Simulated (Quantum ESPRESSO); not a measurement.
# AlP/GaP(110) interfaces: a series in the in-plane cubic lattice constant, part 8 of 10

Wanted: a table for AlP/GaP(110) interfaces against the in-plane cubic lattice constant, and what can be fitted to it.

Quantum ESPRESSO 7.5; plane-wave DFT, LDA, GBRV ultrasoft pseudopotentials.

So far. Step 11 (Relaxing cell and ions, 5.349 Å):  The last row is no step: it is a fresh SCF in the final cell with a new plane-wave basis, +0 meV from the row before. Step 13 (Variable-cell relaxation, 5.349 Å):  The last row is no step: it is a fresh SCF in the final cell with a new plane-wave basis, +1 meV from the row before.

The structure was built from a prototype and need not be the compound's stable phase.

**17. Variable-cell relaxation, 5.434 Å**

System of this step: AlP, held at a = 5.434 Å in the (110) plane. It takes space group Imm2 (No. 44, orthorhombic). The conventional cell has a = 3.824 Å, b = 3.842 Å, c = 5.434 Å, α = 90.00°, β = 90.00°, γ = 90.00°. Nearest to Al lie 4 P at 2.35 Å. Nearest to P lie 4 Al at 2.35 Å. Farther neighbours are not listed.

m6.first.relax.in

```
&control
  prefix = 'm6.first.relax'
  outdir = './out'
  pseudo_dir = './pseudo'
  nstep = 70
  forc_conv_thr = 0.0004
  calculation = 'vc-relax'
/
&system
  ibrav = 0
  nat = 4
  ntyp = 2
  ecutwfc = 48
  ecutrho = 240
  occupations = 'smearing'
  smearing = 'fd'
  degauss = 0.002
/
&electrons
  conv_thr = 1e-09
  mixing_beta = 0.4
  electron_maxstep = 120
/
&ions
/
&cell
  cell_dofree = 'z'
  press_conv_thr = 0.4
/
ATOMIC_SPECIES
  Al  26.9815  al_lda_v1.uspp.F.UPF
  P   30.9738  p_lda_v1.5.uspp.F.UPF
CELL_PARAMETERS angstrom
  5.43400000000000 0.00000000000000 0.00000000000000
  0.00000000000000 3.84241824896770 0.00000000000000
  0.00000000000000 0.00000000000000 3.82397464137265
ATOMIC_POSITIONS crystal
  Al  0.000000000000 0.000000000000 0.000000000000
  P   0.250000000000 0.500000000000 0.000000000000
  Al  0.500000000000 0.500000000000 0.500000000000
  P   0.750000000000 0.000000000000 0.500000000000
K_POINTS automatic
  3 4 4 0 0 0
```

On the command line:

```console
$ OMP_NUM_THREADS=1 mpirun -n 4 pw.x -nk 2 -in m6.first.relax.in > m6.first.relax.out
```

The log of the run:

```text
[banner, memory and clock lines left out]
Program PWSCF v.7.5 starts
[...]
Message from routine setup:
[...]
number of electrons       =        16.00
     number of Kohn-Sham states=           12
     kinetic-energy cutoff     =      48.0000  Ry
     charge density cutoff     =     240.0000  Ry
[...]
number of k points=    18  Fermi-Dirac smearing, width (Ry)=  0.0020
[...]
Dense  grid:    33771 G-vectors     FFT dimensions: (  54,  36,  36)
[...]
Starting wfcs are   16 randomized atomic wfcs
[...]
estimated scf accuracy    <       0.19058662 Ry
[...]
estimated scf accuracy    <       0.02704848 Ry
[...]
estimated scf accuracy    <       0.00392838 Ry
[...]
estimated scf accuracy    <       0.00003607 Ry
[...]
estimated scf accuracy    <       0.00000920 Ry
[...]
estimated scf accuracy    <       0.00000022 Ry
[...]
estimated scf accuracy    <       0.00000009 Ry
[...]
estimated scf accuracy    <          5.0E-09 Ry
[...]
the Fermi energy is     5.7230 ev
!    total energy              =     -44.58151570 Ry
     estimated scf accuracy    <          3.8E-10 Ry
     smearing contrib. (-TS)   =      -0.00000000 Ry
     internal energy E=F+TS    =     -44.58151570 Ry
[...]
one-electron contribution =       7.27803765 Ry
     hartree contribution      =       3.64136249 Ry
     xc contribution           =     -20.39805793 Ry
     ewald contribution        =     -35.10285792 Ry
     convergence has been achieved in   9 iterations
[...]
Total force =     0.003253     Total SCF correction =     0.000003
[...]
estimated scf accuracy    <       0.00000445 Ry
[...]
estimated scf accuracy    <       0.00000079 Ry
[...]
estimated scf accuracy    <       0.00000004 Ry
[...]
estimated scf accuracy    <       0.00000001 Ry
[...]
the Fermi energy is     5.6898 ev
!    total energy              =     -44.58160806 Ry
     estimated scf accuracy    <          4.5E-10 Ry
     smearing contrib. (-TS)   =      -0.00000000 Ry
     internal energy E=F+TS    =     -44.58160806 Ry
[...]
one-electron contribution =       7.24105846 Ry
     hartree contribution      =       3.64713827 Ry
     xc contribution           =     -20.39285929 Ry
     ewald contribution        =     -35.07694550 Ry
     convergence has been achieved in   5 iterations
[...]
Total force =     0.000350     Total SCF correction =     0.000009
[...]
estimated scf accuracy    <       0.00000697 Ry
[...]
estimated scf accuracy    <       0.00000139 Ry
[...]
estimated scf accuracy    <       0.00000006 Ry
[...]
estimated scf accuracy    <       0.00000002 Ry
[...]
estimated scf accuracy    <          6.7E-10 Ry
[...]
estimated scf accuracy    <          5.2E-11 Ry
[...]
estimated scf accuracy    <          1.9E-11 Ry
[...]
the Fermi energy is     5.6537 ev
!    total energy              =     -44.58166491 Ry
     estimated scf accuracy    <          7.9E-13 Ry
     smearing contrib. (-TS)   =      -0.00000000 Ry
     internal energy E=F+TS    =     -44.58166491 Ry
[...]
one-electron contribution =       7.18552458 Ry
     hartree contribution      =       3.65592773 Ry
     xc contribution           =     -20.38512656 Ry
     ewald contribution        =     -35.03799066 Ry
     convergence has been achieved in   8 iterations
[...]
Total force =     0.002342     Total SCF correction =     0.000001
[...]
estimated scf accuracy    <       0.00000029 Ry
[...]
estimated scf accuracy    <       0.00000007 Ry
[...]
estimated scf accuracy    <          2.2E-09 Ry
[...]
estimated scf accuracy    <          1.8E-10 Ry
[...]
estimated scf accuracy    <          1.1E-11 Ry
[...]
the Fermi energy is     5.6461 ev
!    total energy              =     -44.58167231 Ry
     estimated scf accuracy    <          9.2E-13 Ry
     smearing contrib. (-TS)   =      -0.00000000 Ry
     internal energy E=F+TS    =     -44.58167231 Ry
[...]
one-electron contribution =       7.17152011 Ry
     hartree contribution      =       3.65815326 Ry
     xc contribution           =     -20.38317566 Ry
     ewald contribution        =     -35.02817002 Ry
     convergence has been achieved in   6 iterations
[...]
Total force =     0.001917     Total SCF correction =     0.000000
[...]
estimated scf accuracy    <       0.00000046 Ry
[...]
estimated scf accuracy    <       0.00000012 Ry
[...]
estimated scf accuracy    <          7.1E-09 Ry
[...]
estimated scf accuracy    <          1.8E-09 Ry
[...]
estimated scf accuracy    <          9.4E-11 Ry
[...]
estimated scf accuracy    <          1.3E-11 Ry
[...]
the Fermi energy is     5.6267 ev
!    total energy              =     -44.58167838 Ry
     estimated scf accuracy    <          1.4E-12 Ry
     smearing contrib. (-TS)   =      -0.00000000 Ry
     internal energy E=F+TS    =     -44.58167838 Ry
[...]
one-electron contribution =       7.15975417 Ry
     hartree contribution      =       3.66001036 Ry
     xc contribution           =     -20.38152237 Ry
     ewald contribution        =     -35.01992054 Ry
     convergence has been achieved in   7 iterations
[...]
Total force =     0.000534     Total SCF correction =     0.000001
[...]
number of electrons       =        16.00
     number of Kohn-Sham states=           12
     kinetic-energy cutoff     =      48.0000  Ry
     charge density cutoff     =     240.0000  Ry
[...]
number of k points=    18  Fermi-Dirac smearing, width (Ry)=  0.0020
[...]
Dense  grid:    33999 G-vectors     FFT dimensions: (  54,  36,  36)
[...]
Starting wfcs are   16 randomized atomic wfcs
[...]
estimated scf accuracy    <       0.19570114 Ry
[...]
estimated scf accuracy    <       0.02487568 Ry
[...]
estimated scf accuracy    <       0.00383187 Ry
[...]
estimated scf accuracy    <       0.00003835 Ry
[...]
estimated scf accuracy    <       0.00000826 Ry
[...]
estimated scf accuracy    <       0.00000270 Ry
[...]
estimated scf accuracy    <       0.00000005 Ry
[...]
estimated scf accuracy    <       0.00000002 Ry
[...]
estimated scf accuracy    <          6.4E-10 Ry
[...]
estimated scf accuracy    <          1.9E-10 Ry
[...]
estimated scf accuracy    <          3.1E-11 Ry
[...]
the Fermi energy is     5.5523 ev
!    total energy              =     -44.58167873 Ry
     estimated scf accuracy    <          1.7E-13 Ry
     smearing contrib. (-TS)   =      -0.00000000 Ry
     internal energy E=F+TS    =     -44.58167873 Ry
[...]
one-electron contribution =       7.15975416 Ry
     hartree contribution      =       3.66001038 Ry
     xc contribution           =     -20.38152272 Ry
     ewald contribution        =     -35.01992054 Ry
     convergence has been achieved in  12 iterations
[...]
Total force =     0.000534     Total SCF correction =     0.000000
[...]
```

Run time: 24 s. Hardware: 4 MPI ranks of Arm Neoverse V1, shared host; peak memory 0.33 GiB.

Step by step:

| step | energy less that of the first step (eV) | largest force (eV/Å) | volume (Å³) |
| --- | --- | --- | --- |
| 1 | 0.0000 | 0.0418 | 79.84 |
| 2 | -0.0013 | 0.0045 | 80.02 |
| 3 | -0.0020 | 0.0301 | 80.29 |
| 4 | -0.0021 | 0.0246 | 80.36 |
| 5 | -0.0022 | 0.0069 | 80.41 |
| 6 | -0.0022 | 0.0069 | 80.41 |

| cell as run | before | after | change |
| --- | --- | --- | --- |
| a (Å) | 5.434 | 5.434 | +0.0 % |
| b (Å) | 3.842 | 3.842 | +0.0 % |
| c (Å) | 3.824 | 3.851 | +0.7 % |
| volume (Å³/atom) | 19.96 | 20.10 | +0.7 % |

The relaxed structure:

```xyz
4
Lattice="5.4340 0.0000 0.0000 0.0000 3.8424 0.0000 0.0000 0.0000 3.8512" Properties=species:S:1:pos:R:3 pbc="T T T"
Al   -0.0006    0.0000    0.0000
P     1.3591    1.9212    0.0000
Al    2.7164    1.9212    1.9256
P     4.0761    0.0000    1.9256
```

 The last row is no step: it is a fresh SCF in the final cell with a new plane-wave basis, -0 meV from the row before.

This step gave:

| Quantity | Value |
| --- | --- |
| free energy | -606.5646 eV |
| Fermi energy | 5.552 eV |

**18. Self-consistent run, 5.434 Å**

m6.first.bulk.in

```
&control
  prefix = 'm6.first.bulk'
  outdir = './out'
  pseudo_dir = './pseudo'
  calculation = 'scf'
  tprnfor = .true.
/
&system
  ibrav = 0
  nat = 4
  ntyp = 2
  ecutwfc = 40
  ecutrho = 200
  occupations = 'smearing'
  smearing = 'fd'
  degauss = 0.002
  nbnd = 12
/
&electrons
  conv_thr = 1e-09
  mixing_beta = 0.4
  electron_maxstep = 120
/
ATOMIC_SPECIES
  Al  26.9815  al_lda_v1.uspp.F.UPF
  P   30.9738  p_lda_v1.5.uspp.F.UPF
CELL_PARAMETERS angstrom
  5.43400000000000 0.00000000000000 0.00000000000000
  0.00000000000000 3.84241824900000 0.00000000000000
  0.00000000000000 0.00000000000000 3.85124707600000
ATOMIC_POSITIONS crystal
  Al  -0.000112324700 0.000000000000 0.000000000000
  P   0.250112319000 0.500000000000 0.000000000000
  Al  0.499887675900 0.500000000000 0.500000000000
  P   0.750112329800 0.000000000000 0.500000000000
K_POINTS automatic
  6 8 8 0 0 0
```

On the command line:

```console
$ OMP_NUM_THREADS=1 mpirun -n 4 pw.x -nk 4 -in m6.first.bulk.in > m6.first.bulk.out
```

The log of the run:

```text
[banner, memory and clock lines left out]
Program PWSCF v.7.5 starts
[...]
Message from routine setup:
[...]
number of electrons       =        16.00
     number of Kohn-Sham states=           12
     kinetic-energy cutoff     =      40.0000  Ry
     charge density cutoff     =     200.0000  Ry
[...]
number of k points=   100  Fermi-Dirac smearing, width (Ry)=  0.0020
[...]
Dense  grid:    25931 G-vectors     FFT dimensions: (  48,  36,  36)
[...]
Starting wfcs are   16 randomized atomic wfcs
[...]
estimated scf accuracy    <       0.18602169 Ry
[...]
estimated scf accuracy    <       0.02595873 Ry
[...]
estimated scf accuracy    <       0.00388453 Ry
[...]
estimated scf accuracy    <       0.00003053 Ry
[...]
estimated scf accuracy    <       0.00000684 Ry
[...]
estimated scf accuracy    <       0.00000026 Ry
[...]
estimated scf accuracy    <       0.00000021 Ry
[...]
estimated scf accuracy    <       0.00000002 Ry
[...]
the Fermi energy is     5.6338 ev
!    total energy              =     -44.58675466 Ry
     estimated scf accuracy    <          5.9E-10 Ry
     smearing contrib. (-TS)   =      -0.00000000 Ry
     internal energy E=F+TS    =     -44.58675466 Ry
[...]
one-electron contribution =       7.16376767 Ry
     hartree contribution      =       3.64627266 Ry
     xc contribution           =     -20.37687445 Ry
     ewald contribution        =     -35.01992055 Ry
     convergence has been achieved in   9 iterations
[...]
Total force =     0.000554     Total SCF correction =     0.000001
[...]
```

The job ended after 13 s (4 MPI ranks; peak memory 0.34 GiB).

Numbers from this step:

```
free energy                          : -606.6337 eV
Fermi energy                         : 5.634 eV
valence top, on the run's zero       : 4.951 eV
conduction bottom, on the run's zero : 6.362 eV
gap by band count                    : 1.411 eV
```

**19. Variable-cell relaxation, 5.434 Å**

System of this step: GaP, held at a = 5.434 Å in the (110) plane. The structure is orthorhombic, space group Imm2 (No. 44). The conventional cell has a = 3.824 Å, b = 3.842 Å, c = 5.434 Å, α = 90.00°, β = 90.00°, γ = 90.00°. Nearest to Ga lie 4 P at 2.35 Å. P has 4 Ga at 2.35 Å nearest. Farther neighbours are not listed.

m6.relax.in

```
&control
  prefix = 'm6.relax'
  outdir = './out'
  pseudo_dir = './pseudo'
  nstep = 70
  forc_conv_thr = 0.0004
  calculation = 'vc-relax'
/
&system
  ibrav = 0
  nat = 4
  ntyp = 2
  ecutwfc = 48
  ecutrho = 240
  occupations = 'smearing'
  smearing = 'fd'
  degauss = 0.002
/
&electrons
  conv_thr = 1e-09
  mixing_beta = 0.4
  electron_maxstep = 120
/
&ions
/
&cell
  cell_dofree = 'z'
  press_conv_thr = 0.4
/
ATOMIC_SPECIES
  Ga  69.7230  ga_lda_v1.4.uspp.F.UPF
  P   30.9738  p_lda_v1.5.uspp.F.UPF
CELL_PARAMETERS angstrom
  5.43400000000000 0.00000000000000 0.00000000000000
  0.00000000000000 3.84241824896770 0.00000000000000
  0.00000000000000 0.00000000000000 3.82397464137265
ATOMIC_POSITIONS crystal
  Ga  0.000000000000 0.000000000000 0.000000000000
  P   0.250000000000 0.500000000000 0.000000000000
  Ga  0.500000000000 0.500000000000 0.500000000000
  P   0.750000000000 0.000000000000 0.500000000000
K_POINTS automatic
  3 4 4 0 0 0
```

On the command line:

```console
$ OMP_NUM_THREADS=1 mpirun -n 4 pw.x -nk 2 -in m6.relax.in > m6.relax.out
```

The log of the run:

```text
[banner, memory and clock lines left out]
Program PWSCF v.7.5 starts
[...]
Message from routine setup:
[...]
number of electrons       =        48.00
     number of Kohn-Sham states=           29
     kinetic-energy cutoff     =      48.0000  Ry
     charge density cutoff     =     240.0000  Ry
[...]
number of k points=    18  Fermi-Dirac smearing, width (Ry)=  0.0020
[...]
Dense  grid:    33771 G-vectors     FFT dimensions: (  54,  36,  36)
[...]
Starting wfcs are   32 randomized atomic wfcs
[...]
estimated scf accuracy    <      14.22670235 Ry
[...]
estimated scf accuracy    <       1.89418758 Ry
[...]
estimated scf accuracy    <       0.20430907 Ry
[...]
estimated scf accuracy    <       0.00415444 Ry
[...]
estimated scf accuracy    <       0.00069104 Ry
[...]
estimated scf accuracy    <       0.00026755 Ry
[...]
estimated scf accuracy    <       0.00001593 Ry
[...]
estimated scf accuracy    <       0.00000248 Ry
[...]
estimated scf accuracy    <       0.00000032 Ry
[...]
estimated scf accuracy    <       0.00000001 Ry
[...]
estimated scf accuracy    <          3.8E-09 Ry
[...]
the Fermi energy is     8.4500 ev
!    total energy              =    -861.18345401 Ry
     estimated scf accuracy    <          3.5E-11 Ry
     smearing contrib. (-TS)   =      -0.00000000 Ry
     internal energy E=F+TS    =    -861.18345401 Ry
[...]
one-electron contribution =    -790.35978358 Ry
     hartree contribution      =     411.54843534 Ry
     xc contribution           =    -107.40923363 Ry
     ewald contribution        =    -374.96287214 Ry
     convergence has been achieved in  12 iterations
[...]
Total force =     0.002765     Total SCF correction =     0.000011
[...]
estimated scf accuracy    <       0.00000084 Ry
[...]
estimated scf accuracy    <       0.00000012 Ry
[...]
estimated scf accuracy    <       0.00000001 Ry
[...]
estimated scf accuracy    <          2.0E-09 Ry
[...]
the Fermi energy is     8.4752 ev
!    total energy              =    -861.18349501 Ry
     estimated scf accuracy    <          1.2E-10 Ry
     smearing contrib. (-TS)   =      -0.00000000 Ry
     internal energy E=F+TS    =    -861.18349501 Ry
[...]
one-electron contribution =    -790.07498973 Ry
     hartree contribution      =     411.43484853 Ry
     xc contribution           =    -107.41240694 Ry
     ewald contribution        =    -375.13094687 Ry
     convergence has been achieved in   5 iterations
[...]
Total force =     0.002392     Total SCF correction =     0.000061
[...]
estimated scf accuracy    <       0.00000103 Ry
[...]
estimated scf accuracy    <       0.00000015 Ry
[...]
estimated scf accuracy    <       0.00000001 Ry
[...]
estimated scf accuracy    <          2.7E-09 Ry
[...]
estimated scf accuracy    <          1.4E-10 Ry
[...]
the Fermi energy is     8.5026 ev
!    total energy              =    -861.18352850 Ry
     estimated scf accuracy    <          7.6E-12 Ry
     smearing contrib. (-TS)   =      -0.00000000 Ry
     internal energy E=F+TS    =    -861.18352850 Ry
[...]
one-electron contribution =    -789.76079181 Ry
     hartree contribution      =     411.30952663 Ry
     xc contribution           =    -107.41589036 Ry
     ewald contribution        =    -375.31637295 Ry
     convergence has been achieved in   6 iterations
[...]
Total force =     0.001811     Total SCF correction =     0.000006
[...]
estimated scf accuracy    <       0.00000237 Ry
[...]
estimated scf accuracy    <       0.00000038 Ry
[...]
estimated scf accuracy    <       0.00000003 Ry
[...]
estimated scf accuracy    <          6.4E-09 Ry
[...]
estimated scf accuracy    <          3.3E-10 Ry
[...]
estimated scf accuracy    <          2.9E-11 Ry
[...]
the Fermi energy is     8.5432 ev
!    total energy              =    -861.18354797 Ry
     estimated scf accuracy    <          3.1E-12 Ry
     smearing contrib. (-TS)   =      -0.00000000 Ry
     internal energy E=F+TS    =    -861.18354797 Ry
[...]
one-electron contribution =    -789.28765595 Ry
     hartree contribution      =     411.12087064 Ry
     xc contribution           =    -107.42112453 Ry
     ewald contribution        =    -375.59563813 Ry
     convergence has been achieved in   7 iterations
[...]
Total force =     0.000537     Total SCF correction =     0.000007
[...]
number of electrons       =        48.00
     number of Kohn-Sham states=           29
     kinetic-energy cutoff     =      48.0000  Ry
     charge density cutoff     =     240.0000  Ry
[...]
number of k points=    18  Fermi-Dirac smearing, width (Ry)=  0.0020
[...]
Dense  grid:    33603 G-vectors     FFT dimensions: (  54,  36,  36)
[...]
Starting wfcs are   32 randomized atomic wfcs
[...]
estimated scf accuracy    <      15.48373620 Ry
[...]
estimated scf accuracy    <       2.33742234 Ry
[...]
estimated scf accuracy    <       0.26476429 Ry
[...]
estimated scf accuracy    <       0.00294488 Ry
[...]
estimated scf accuracy    <       0.00064934 Ry
[...]
estimated scf accuracy    <       0.00034131 Ry
[...]
estimated scf accuracy    <       0.00000264 Ry
[...]
estimated scf accuracy    <       0.00000271 Ry
[...]
estimated scf accuracy    <       0.00000009 Ry
[...]
estimated scf accuracy    <          1.5E-09 Ry
[...]
estimated scf accuracy    <          6.9E-10 Ry
[...]
estimated scf accuracy    <          1.7E-11 Ry
[...]
the Fermi energy is     8.5383 ev
!    total energy              =    -861.18349165 Ry
     estimated scf accuracy    <          1.5E-12 Ry
     smearing contrib. (-TS)   =      -0.00000000 Ry
     internal energy E=F+TS    =    -861.18349165 Ry
[...]
one-electron contribution =    -789.28761057 Ry
     hartree contribution      =     411.12088955 Ry
     xc contribution           =    -107.42113250 Ry
     ewald contribution        =    -375.59563813 Ry
     convergence has been achieved in  13 iterations
[...]
Total force =     0.000534     Total SCF correction =     0.000001
[...]
```

The job ended after 47 s (4 MPI ranks; peak memory 0.35 GiB; 3.1 min of CPU time).

The steps of the relaxation:

| step | energy less that of the first step (eV) | largest force (eV/Å) | volume (Å³) |
| --- | --- | --- | --- |
| 1 | 0.0000 | 0.0356 | 79.84 |
| 2 | -0.0006 | 0.0308 | 79.74 |
| 3 | -0.0010 | 0.0233 | 79.62 |
| 4 | -0.0013 | 0.0069 | 79.44 |
| 5 | -0.0005 | 0.0069 | 79.44 |

| cell as run | before | after | change |
| --- | --- | --- | --- |
| a (Å) | 5.434 | 5.434 | +0.0 % |
| b (Å) | 3.842 | 3.842 | +0.0 % |
| c (Å) | 3.824 | 3.805 | -0.5 % |
| volume (Å³/atom) | 19.96 | 19.86 | -0.5 % |

The relaxed structure:

```cif
data_structure
_symmetry_space_group_name_H-M 'P 1'
_symmetry_Int_Tables_number 1
_cell_length_a 5.4340
_cell_length_b 3.8424
_cell_length_c 3.8047
_cell_angle_alpha 90.000
_cell_angle_beta 90.000
_cell_angle_gamma 90.000
_cell_volume 79.44
loop_
_atom_site_label
_atom_site_type_symbol
_atom_site_fract_x
_atom_site_fract_y
_atom_site_fract_z
_atom_site_occupancy
Ga1 Ga 0.00062 0.00000 0.00000 1
P2 P 0.24938 0.50000 0.00000 1
Ga3 Ga 0.50062 0.50000 0.50000 1
P4 P 0.74938 0.00000 0.50000 1
```

 The last row is no step: it is a fresh SCF in the final cell with a new plane-wave basis, +1 meV from the row before.

Read from the output:

* free energy: -11716.9983 eV
* Fermi energy: 8.538 eV

[end of part 8 of 10]

[Logs are printed without paths, hosts, clocks, repeated set-up lines and the standing remarks that a program may print on its own settings, such as how far it seeks lower states.]

[Hosts, paths, dates, database ids (printed as entryN), source tags and the programs' standing remarks are cut or masked in the printed files.]

[Maps of the electrostatic potential energy from the unnamed code leave out the sawtooth potential of an applied field or a dipole correction, so their vacuum need not be flat; planar profiles and work functions include it.]
